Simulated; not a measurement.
# Changing one interface of CoSi2/GaP/NiSi2, part 2 of 3

Aim: how does a layer inserted at one face change the conductance of CoSi2/GaP/NiSi2? The lower electrode is CoSi2 fluorite(111) turned by 180 degrees (type B), the upper one NiSi2 fluorite(111); the barrier is GaP zinc blende(111) (whole bilayers). In the first transport cell, after relaxation, the nearest pair of electrode and barrier is Si–P at 2.30 Å, along the normal, at the lower face and Si–Ga at 2.47 Å, along the normal, at the upper one. Added layers are forced onto the same net, whatever their own spacing. All share a net of side 3.843 Å, which strains the lower electrode by +1.4 %, the upper one by +0.1 % and the barrier by -1.4 %, against typed lattice constants near PBE's. The first steps treat the bulk electrodes alone.

PBE DFT, plane waves, PAW files (the session's first sound run).

So far, transmission at the Fermi level (a spin, zone mean): step 5 (the open system: T(E), inserted clean, atomic planes in the …) 0.0569. Also channels of the lower lead: step 5 1.27.

## 6. Conductance on a fine mesh, inserted clean, atomic planes in the barrier 6

The conductance needs T(E) within ten thermal energies of the Fermi level, on steps under 1.5 kT, and a finer mesh (24×24), since the current can rest on few wavevectors.

Input file input.yaml:

```yaml
crystal:
  lattice:
    - [3.843, 0.0, 0.0]
    - [-1.9215, 3.3281356267, 0.0]
    - [0.0, 0.0, 76.645528094]
  atoms:
    - { symbol: Co, position: [0.33333333, 0.66666667, 0.0913295293] }
    - { symbol: Si, position: [0.0, 0.0, 0.1010485842] }
    - { symbol: Si, position: [0.33333333, 0.66666667, 0.1215878504] }
    - { symbol: Co, position: [0.0, 0.0, 0.1313069054] }
    - { symbol: Si, position: [0.66666667, 0.33333333, 0.1410259604] }
    - { symbol: Si, position: [0.0, 0.0, 0.1615652266] }
    - { symbol: Co, position: [0.66666667, 0.33333333, 0.1712842816] }
    - { symbol: Si, position: [0.33333333, 0.66666667, 0.1810033366] }
[... 45 atom lines left out ...]
    - { symbol: Si, position: [0.66666667, 0.33333333, 0.867428837] }
    - { symbol: Ni, position: [0.0, 0.0, 0.8778557282] }
    - { symbol: Si, position: [0.33333333, 0.66666667, 0.8882826195] }
    - { symbol: Si, position: [0.0, 0.0, 0.9086704707] }
kpoints:
  mp_grid: { grid: [8, 8, 1] }
scf:
  occupations: { method: fermi_dirac, width: 0.1 }
  max_iter: 150
hamiltonian:
  xc: pbe
output:
  transmission:
    kmesh: [24, 24]
    e_range: [-0.26, 0.27]
    de: 0.0375
    leads: [[11, 14], [43, 46]]
```

On the command line:

```sh
> dft run input.yaml --threads 8 --pin off --max-ram 24576MiB --backend cpu --events-out ev --progress --plain --runs-dir out
```

The job ended after 4.4 min (8 threads of Arm Neoverse V2, shared host; peak memory 10 GiB; 29 min of CPU time).

This step gave:

```
transmission at the Fermi level (a spin, zone mean) : 0.04691
channels of the lower lead                          : 1.370
channels of the upper lead                          : 1.061
ballistic conductance of the lower lead             : 8.04e14 S/m²
ballistic conductance of the upper lead             : 6.29e14 S/m²
junction conductance                                : 2.92e13 S/m²
error estimates by source, in the log's order       : 0.7, 0, 15, 11, 0.8 %
resistance-area product beyond the leads            : 0.03282 Ω um²
```

One spin. Table of transmission, zone mean by energy, zero at the Fermi level:

```tsv
energy (eV)	transmission, zone mean
-0.260	0.0433
-0.223	0.0475
-0.185	0.0466
-0.147	0.0533
-0.110	0.0527
-0.072	0.0503
-0.035	0.0492
0.003	0.0469
0.040	0.0461
0.077	0.0516
0.115	0.0510
0.152	0.0487
0.190	0.0490
0.228	0.0546
0.265	0.0511
```

One spin. The open channels, zone mean by energy, zero at the Fermi level:

```tsv
energy (eV)	lower lead	upper lead
-0.260	1.60	0.842
-0.223	1.55	0.852
-0.185	1.45	0.894
-0.147	1.45	0.967
-0.110	1.42	1.01
-0.072	1.35	1.01
-0.035	1.35	1.03
0.003	1.37	1.06
0.040	1.26	1.06
0.077	1.23	1.08
0.115	1.21	1.15
0.152	1.20	1.15
0.190	1.20	1.19
0.228	1.18	1.26
0.265	1.12	1.28
```

Transmission over k1 and k2. At 0.0025 eV from the Fermi level.

Ten even steps from '_' (0.000) to '@' (0.465):
```
________________________________________________
________________________________________________
________________________________________________
________--..__________..--______________________
________....____________....____________________
________________......__________________________
______________--==____==--______________________
____________..==--==**==--==..__________________
____________..__====****====__..________________
____________..__****@@@@@@****__..______________
________..____====**@@____@@**====____..________
________--..__----==@@______@@==----__..--______
__________..____====**@@____@@**====____..______
________________..__****@@@@@@****__..__________
__________________..__====****====__..__________
____________________..==--==**==--==..__________
________________________--==____==--____________
____________________________......______________
______________________....____________....______
________________________--..__________..--______
________________________________________________
________________________________________________
________________________________________________
________________________________________________
```
Columns: k1 (b1) from -0.5 to 0.458; rows upwards: k2 (b2) from -0.5 to 0.458.

G = 2.9e13 S/m² (1/G = 0.0342 Ω µm²). The largest error estimate is 15 %, from the mesh across the current. In the worse lead the potential repeats within 11 meV, which the program lets pass, though it still puts 11 % of error on the junction's conductance through them. By hand, Landauer's formula with T at one energy: G = (e²/h) ΣT / A = 3.874e-5 S × 0.0938 / 12.79 Å² = 2.8e13 S/m², with T summed over both spins. The printed value averages T over the Fermi window and is 1.0 times this.

## 7. Relaxing the interfaces, 15 atoms, inserted 1 monolayer of Al at the left face

This step: PBE DFT, plane waves, PAW files.

System of this step: CoSi2/1 monolayer of Al/GaP/NiSi2. The cell holds 15 atoms: 6 Si, 1 Co, 1 Al, 3 P, 3 Ga and 1 Ni. Its edges and angles: a = 3.843 Å, b = 3.843 Å, c = 35.233 Å, α = 90.0°, β = 90.0°, γ = 120.0°. Vacuum lies along c.

The new interface needs a relaxation of its own, since bond lengths at the faces set the dipole and the overlap. A short slab in vacuum serves: only the barrier and the layers next to it are taken over, and later cells can add or drop layers in the barrier's middle. The dipole correction removes the field that unlike faces would set up across the vacuum.

Input file input.yaml:

```yaml
crystal:
  lattice:
    - [3.843, 0.0, 0.0]
    - [-1.9215, 3.3281356267, 0.0]
    - [0.0, 0.0, 35.2334817511]
  atoms:
    - { symbol: Si, position: [0.66666667, 0.33333333, 0.227056754] }
    - { symbol: Si, position: [0.0, 0.0, 0.2705432057] }
    - { symbol: Co, position: [0.66666667, 0.33333333, 0.2922864315] }
    - { symbol: Si, position: [0.33333333, 0.66666667, 0.3140296573] }
    - { symbol: Al, position: [0.66666667, 0.33333333, 0.345249961] }
    - { symbol: P, position: [0.66666667, 0.33333333, 0.4113802406] }
    - { symbol: Ga, position: [0.0, 0.0, 0.4341681001] }
    - { symbol: P, position: [0.0, 0.0, 0.5025316784] }
    - { symbol: Ga, position: [0.33333333, 0.66666667, 0.5253195378] }
    - { symbol: P, position: [0.33333333, 0.66666667, 0.5936831161] }
    - { symbol: Ga, position: [0.66666667, 0.33333333, 0.6164709756] }
    - { symbol: Si, position: [0.66666667, 0.33333333, 0.6840203599] }
    - { symbol: Ni, position: [0.0, 0.0, 0.7062510814] }
    - { symbol: Si, position: [0.33333333, 0.66666667, 0.7284818029] }
    - { symbol: Si, position: [0.0, 0.0, 0.772943246] }
kpoints:
  mp_grid: { grid: [8, 8, 1] }
scf:
  occupations: { method: fermi_dirac, width: 0.1 }
  max_iter: 150
hamiltonian:
  xc: pbe
efield:
  axis: 3
  dipole_correction: true
relax:
  f_tol: 0.04
  max_steps: 60
output:
  forces: true
```

Wall time 22 s (8 threads); peak memory 1.6 GiB; 2.8 min of CPU time.

Relaxation path:

```tsv
step	energy less that of the first step (eV)	largest force component (eV/Å)
1	0.0000	8.0644
2	-1.1740	2.8538
3	-1.4220	1.1225
4	-1.4875	0.2198
5	-1.4903	0.0758
6	-1.4920	0.0105
```

The run keeps the 6 symmetry operations that it works with, so distortions that break them were not tested.

The atoms that moved most (Å):

```tsv
atom	dx	dy	dz	length
Si2	0.000	0.000	-0.464	0.464
Co3	0.000	0.000	-0.342	0.342
Si1	0.000	0.000	-0.326	0.326
Si4	0.000	0.000	-0.300	0.300
Si14	0.000	0.000	0.229	0.229
Ni13	0.000	0.000	0.194	0.194
Si12	0.000	0.000	0.180	0.180
Si15	0.000	0.000	0.143	0.143
```

Numbers from this step:

```yaml
free_energy: -28935.5722 eV
fermi_energy: 2.911 eV
work_function_upper_face: 5.171 eV
work_function_lower_face: 5.300 eV
dipole_moment: 0.009072 e·Å
dipole_field: 0.003643 V/Å
```

The largest force component on a free atom ends at 0.011 eV/Å. The work functions of the outer faces are 5.30 and 5.17 eV.

## 8. The open system: T(E), inserted 1 monolayer of Al at the left face, gap between the electrodes 13.52 Å

This step: PBE DFT, plane waves, PAW files; ballistic transmission by layer matching between semi-infinite leads.

System of this step: CoSi2/1 monolayer of Al/GaP/NiSi2. The cell holds 58 atoms: 9 Co, 34 Si, 1 Al, 3 P, 3 Ga and 8 Ni. Its edges and angles: a = 3.843 Å, b = 3.843 Å, c = 78.123 Å, α = 90.0°, β = 90.0°, γ = 120.0°. Regions: left electrode, 26 atoms (9 Co and 17 Si); barrier, 7 atoms (1 Al, 3 P and 3 Ga); right electrode, 25 atoms (17 Si and 8 Ni). Vacuum lies along c.

A wide window again for the changed junction, to set beside the clean one.

Input file input.yaml:

```yaml
crystal:
  lattice:
    - [3.843, 0.0, 0.0]
    - [-1.9215, 3.3281356267, 0.0]
    - [0.0, 0.0, 78.1228367957]
  atoms:
    - { symbol: Co, position: [0.33333333, 0.66666667, 0.089602481] }
    - { symbol: Si, position: [0.0, 0.0, 0.0991377479] }
    - { symbol: Si, position: [0.33333333, 0.66666667, 0.1192886151] }
    - { symbol: Co, position: [0.0, 0.0, 0.128823882] }
    - { symbol: Si, position: [0.66666667, 0.33333333, 0.1383591489] }
    - { symbol: Si, position: [0.0, 0.0, 0.1585100161] }
    - { symbol: Co, position: [0.66666667, 0.33333333, 0.168045283] }
    - { symbol: Si, position: [0.33333333, 0.66666667, 0.17758055] }
[... 46 atom lines left out ...]
    - { symbol: Si, position: [0.0, 0.0, 0.8699357676] }
    - { symbol: Ni, position: [0.33333333, 0.66666667, 0.8801654856] }
    - { symbol: Si, position: [0.66666667, 0.33333333, 0.8903952035] }
    - { symbol: Si, position: [0.33333333, 0.66666667, 0.910397519] }
kpoints:
  mp_grid: { grid: [8, 8, 1] }
scf:
  occupations: { method: fermi_dirac, width: 0.1 }
  max_iter: 150
hamiltonian:
  xc: pbe
output:
  transmission:
    kmesh: [12, 12]
    e_range: [-2.5, 2.5]
    de: 0.1
    leads: [[11, 14], [44, 47]]
  dos: { projected: true, e_range: [-6, 5], de: 0.05 }
  write_potential: true
  write_density: true
  volumetric_format: npy
  elf: true
```

Wall time 4.1 min (8 threads); peak memory 11 GiB.

Numbers from this step:

- free energy: -128643.5869 eV
- Fermi energy: 8.809 eV
- transmission at the Fermi level (a spin, zone mean): 0.02359
- channels of the lower lead: 1.271
- channels of the upper lead: 1.160
- potential step in the lower lead: 8.1 meV

One spin. Transmission, zone mean against energy, zero at the Fermi level:

```tsv
energy (eV)	transmission, zone mean
-2.50	0.0852
-2.30	0.0795
-2.00	0.0757
-1.80	0.138
-1.50	0.0980
-1.30	0.0399
-1.10	0.0405
-0.80	0.0130
-0.60	0.0142
-0.40	0.00896
-0.10	0.0231
0.00	0.0236
0.10	0.0211
0.40	0.0228
0.60	0.0277
0.80	0.00801
1.10	0.0292
1.30	0.0476
1.50	0.0418
1.80	0.0441
2.00	0.172
2.30	0.577
2.40	0.703
2.50	0.625
```

One spin. Open channels, zone mean against energy, zero at the Fermi level:

```tsv
energy (eV)	lower lead	upper lead
-2.50	1.23	1.67
-2.30	1.35	1.80
-2.20	1.40	1.76
-2.00	1.55	1.88
-1.80	2.04	1.84
-1.60	1.94	1.72
-1.50	1.69	1.59
-1.30	1.49	1.31
-1.10	1.67	1.19
-0.90	1.63	1.02
-0.80	1.76	1.02
-0.60	1.94	0.854
-0.40	1.83	0.681
-0.30	1.62	0.701
-0.10	1.35	1.12
0.00	1.27	1.16
0.10	1.27	1.12
0.30	1.06	1.41
0.40	0.979	1.37
0.60	0.903	1.63
0.80	0.681	1.80
0.90	0.639	1.92
1.10	0.597	2.13
1.30	0.514	1.55
1.50	0.611	1.40
1.60	0.882	1.03
1.80	0.924	0.674
2.00	1.34	1.33
2.20	1.72	2.70
2.30	1.72	2.92
2.50	1.79	2.83
```

Transmission over k1 and k2. At 0.0000 eV from the Fermi level; zeros and values more than six decades under the largest are shown at that floor.

log10 of the mean of each cell; the least values stand at a floor. Values, 12 rows by 12 columns:
```
-6.5 -3.0 -2.3 -6.5 -6.5 -2.3 -3.0 -6.5 -6.5 -6.5 -6.5 -6.5
-3.8 -2.3 -1.5 -2.1 -4.2 -2.1 -1.5 -2.3 -3.8 -6.5 -6.5 -6.5
-6.5 -6.5 -2.1 -1.3 -1.7 -1.7 -1.3 -2.1 -6.5 -6.5 -6.5 -6.5
-3.8 -6.5 -4.2 -1.7 -1.2 -1.2 -1.2 -1.7 -4.2 -6.5 -3.8 -6.5
-6.5 -2.3 -2.1 -1.7 -1.2 -0.5 -0.5 -1.2 -1.7 -2.1 -2.3 -6.5
-6.5 -3.0 -1.5 -1.3 -1.2 -0.5 -4.5 -0.5 -1.2 -1.3 -1.5 -3.0
-6.5 -6.5 -2.3 -2.1 -1.7 -1.2 -0.5 -0.5 -1.2 -1.7 -2.1 -2.3
-3.8 -6.5 -3.8 -6.5 -4.2 -1.7 -1.2 -1.2 -1.2 -1.7 -4.2 -6.5
-6.5 -6.5 -6.5 -6.5 -6.5 -2.1 -1.3 -1.7 -1.7 -1.3 -2.1 -6.5
-3.8 -6.5 -6.5 -6.5 -3.8 -2.3 -1.5 -2.1 -4.2 -2.1 -1.5 -2.3
-6.5 -6.5 -6.5 -6.5 -6.5 -6.5 -3.0 -2.3 -6.5 -6.5 -2.3 -3.0
-6.5 -6.5 -3.8 -6.5 -3.8 -6.5 -6.5 -6.5 -3.8 -6.5 -3.8 -6.5
```
Columns: k1 (b1) from -0.5 to 0.417; rows upwards: k2 (b2) from -0.5 to 0.417.

Open channels of the lower lead over k1 and k2. At 0.0000 eV from the Fermi level.

Ten even steps from '0' (0.00) to '9' (3.00):
```
033333300000
336636633000
336666663300
333699963330
036699996630
036699999663
003669999663
303336999633
300336666663
300033663663
000000333333
003330003330
```
Columns: k1 (b1) from -0.5 to 0.417; rows upwards: k2 (b2) from -0.5 to 0.417.

Open channels of the upper lead over k1 and k2. At 0.0000 eV from the Fermi level.

Ten even steps from '_' (0.00) to '@' (3.00):
```
------____--------____--
------**--**------______
____**@@****@@**________
--__--**@@--@@**--__----
----****--****--****----
------@@@@******@@@@----
------****--****--****--
------__--**@@--@@**--__
__________**@@****@@**__
--______------**--**----
----____--------____----
------__----------__----
```
Columns: k1 (b1) from -0.5 to 0.417; rows upwards: k2 (b2) from -0.5 to 0.417.

Projected DOS an atom over height of the atomic layer and energy from the Fermi level. Layers: Co Si Si Co Si Si Co Si Si Co Si Si Co Si Si Co Si Si Co Si Si Co Si Si Co Si Al P Ga P Ga P Ga Si Ni Si Si Ni Si Si Ni Si Si Ni Si Si Ni Si Si Ni Si Si Ni Si Si Ni Si Si; projections on atoms miss part of the total, and the computed bands can run out at the top of the range; a column is the mean of 4 neighbouring layers, the last of those left over.

Values in states/eV, 22 rows by 15 columns, each cell a mean:
```
0.13 0.17 0.15 0.14 0.17 0.16 0.14 0.22 0.18 0.13 0.11 0.14 0.15 0.11 0.21
0.30 0.38 0.36 0.32 0.34 0.36 0.35 0.51 0.37 0.32 0.26 0.30 0.31 0.24 0.43
0.29 0.47 0.56 0.56 0.57 0.48 0.40 0.53 0.46 0.35 0.33 0.39 0.39 0.31 0.58
0.37 0.36 0.31 0.32 0.31 0.37 0.40 0.48 0.54 0.39 0.32 0.37 0.37 0.32 0.58
0.45 0.36 0.30 0.24 0.30 0.40 0.51 0.59 0.49 0.45 0.37 0.42 0.43 0.40 0.56
0.65 0.52 0.58 0.59 0.58 0.47 0.50 0.60 0.41 0.46 0.52 0.57 0.50 0.41 0.47
0.42 0.38 0.38 0.42 0.36 0.41 0.45 0.40 0.27 0.24 0.21 0.24 0.30 0.31 0.55
0.31 0.12 0.10 0.11 0.12 0.16 0.28 0.17 0.30 0.44 0.35 0.37 0.39 0.38 0.56
0.37 0.15 0.15 0.15 0.15 0.17 0.26 0.06 0.22 0.40 0.40 0.44 0.41 0.35 0.34
0.47 0.24 0.25 0.29 0.24 0.22 0.24 0.05 0.20 0.32 0.33 0.31 0.32 0.32 0.41
1.04 0.50 0.47 0.60 0.47 0.40 0.33 0.07 0.31 0.25 0.24 0.23 0.22 0.18 0.27
1.85 0.68 0.73 1.03 0.75 0.72 0.69 0.12 0.33 0.23 0.18 0.19 0.18 0.21 0.38
2.06 0.89 0.86 1.52 0.87 0.91 0.78 0.24 0.52 0.30 0.31 0.31 0.34 0.44 0.84
1.57 1.26 1.25 2.30 1.26 1.24 1.20 0.53 0.79 0.46 0.55 0.48 0.47 0.68 0.73
0.84 0.61 0.61 0.98 0.59 0.66 0.87 0.74 1.25 0.55 0.84 0.63 0.62 0.83 0.49
0.90 0.55 0.53 0.74 0.54 0.52 0.93 0.74 1.45 0.94 1.29 0.76 0.78 1.40 0.37
0.75 0.54 0.56 0.68 0.58 0.56 0.77 0.65 0.92 1.48 2.90 1.56 1.56 2.73 0.35
0.73 0.95 0.99 1.12 0.97 0.95 0.81 0.64 0.60 0.72 1.25 0.75 0.75 1.24 0.37
0.36 0.53 0.51 0.56 0.52 0.56 0.55 0.40 0.65 0.77 0.92 0.68 0.69 0.96 0.34
0.26 0.42 0.43 0.39 0.42 0.40 0.36 0.13 0.44 1.03 1.32 1.05 1.03 1.22 0.31
0.19 0.28 0.25 0.23 0.26 0.28 0.36 0.19 0.28 0.54 0.69 0.60 0.62 0.58 0.23
0.17 0.28 0.27 0.25 0.27 0.26 0.32 0.19 0.23 0.34 0.36 0.36 0.34 0.35 0.23
```
Columns: height of the atomic layer (Å) from 8.53 to 70.3 (not evenly spaced); rows upwards: energy from the Fermi level (eV) from -6 to 5.

ELF in the ca plane at fractional y = 0.333, with atoms of Si and Co and Al and P and Ga and Ni within 0.2 Å of it. It is the smooth field of the valence electrons, not physical close to the nuclei.

Ten even steps from '0' (0.00) to '9' (0.94), each cell a mean:
```
00000000000000001123443223456665543222345567
00000000000000001122221001366545642342246545
00000000000000000111100000243325732796247422
00000000000000000111100000243334733897247432
00000000000000001112211001366435642353246535
00000000000000001123332223457765543222345567
00000000000000001223554445554544445555544445
00000000000000011234566566643333345666533333
00000000000000011234566666643333335666533333
00000000000000011224555445544443345555543444
```
Columns run along c (16.0 Å, from fractional 0.00 to 0.20 of the cell), rows up along a (3.8 Å). Atoms in or near the plane, at fractional coordinates: Si at (0.14, 0.67), Co at (0.17, 0.67), Si at (0.20, 0.67).

Valence density in the ca plane at fractional y = 0.333, with atoms of Si and Co and Al and P and Ga and Ni within 0.2 Å of it. It is the smooth field of the valence electrons, not physical close to the nuclei.

Ten steps, logarithmic in the rise over the least value, from '0' (0 e/Å³) to '9' (24 e/Å³), each cell a mean:
```
21000000110000001121100111111110001111111111
22100000000000001244311111121100000112111112
22100000000000001599522210111000000111011224
22100000000000002599622210011000000111001224
22100000000000001355311111111000000112111113
21000000000000001122110111211100001112211111
11000011111000011111000001111111111111111111
11000012221100011110000000112211112221110111
11100012221100011110000000112211112221110111
11000011111000011111000001111111111111111111
```
Columns run along c (16.0 Å, from fractional 0.47 to 0.67 of the cell), rows up along a (3.8 Å). Atoms in or near the plane, at fractional coordinates: Ga at (0.56, 0.67), Si at (0.59, 0.67), Si at (0.65, 0.67).

Electrostatic potential energy in the ca plane at fractional y = 0.333, with atoms of Si and Co and Al and P and Ga and Ni within 0.2 Å of it. With pseudopotentials it is smooth inside the atoms' cores, unlike the true potential.

Values in eV, 6 rows by 16 columns, each cell a mean:
```
 11   4  -6   7  -6   5   0   1   4  -6   9  12  11  10  12   7
 11 -11 -41  -2 -42 -11  -4  -4 -15 -41   6  12  12  12  12   1
 11  -7 -34   1 -36  -7  -5  -5 -10 -35   7  12  12  12  12   2
 10   7   3   8   3   7   4   5   8   3   9  11  10   9  11   9
  6   6  10   7   7   6  10  11  11   8   7  10   6   6  10   8
  7   7   9   8   7   7   9  10  11   8   7  10   7   7  11   8
```
Columns run along c (16.0 Å, from fractional 0.35 to 0.55 of the cell; values clipped at the 3rd and 97th percentile), rows up along a (3.8 Å). Atoms in or near the plane, at fractional coordinates: Si at (0.37, 0.67), Co at (0.40, 0.67), Al at (0.43, 0.67), P at (0.46, 0.67).

At the Fermi level the transmission is 0.024, as a zone mean for one spin on this coarse mesh. In the worse lead the potential repeats within 11 meV, which the program lets pass.

(Continued in part 3 of 3.)

[Logs are printed without paths, hosts, clocks, repeated set-up lines and the standing remarks that a program may print on its own settings, such as how far it seeks lower states.]

[Hosts, paths, dates, database ids (printed as entryN), source tags and the programs' standing remarks are cut or masked in the printed files.]
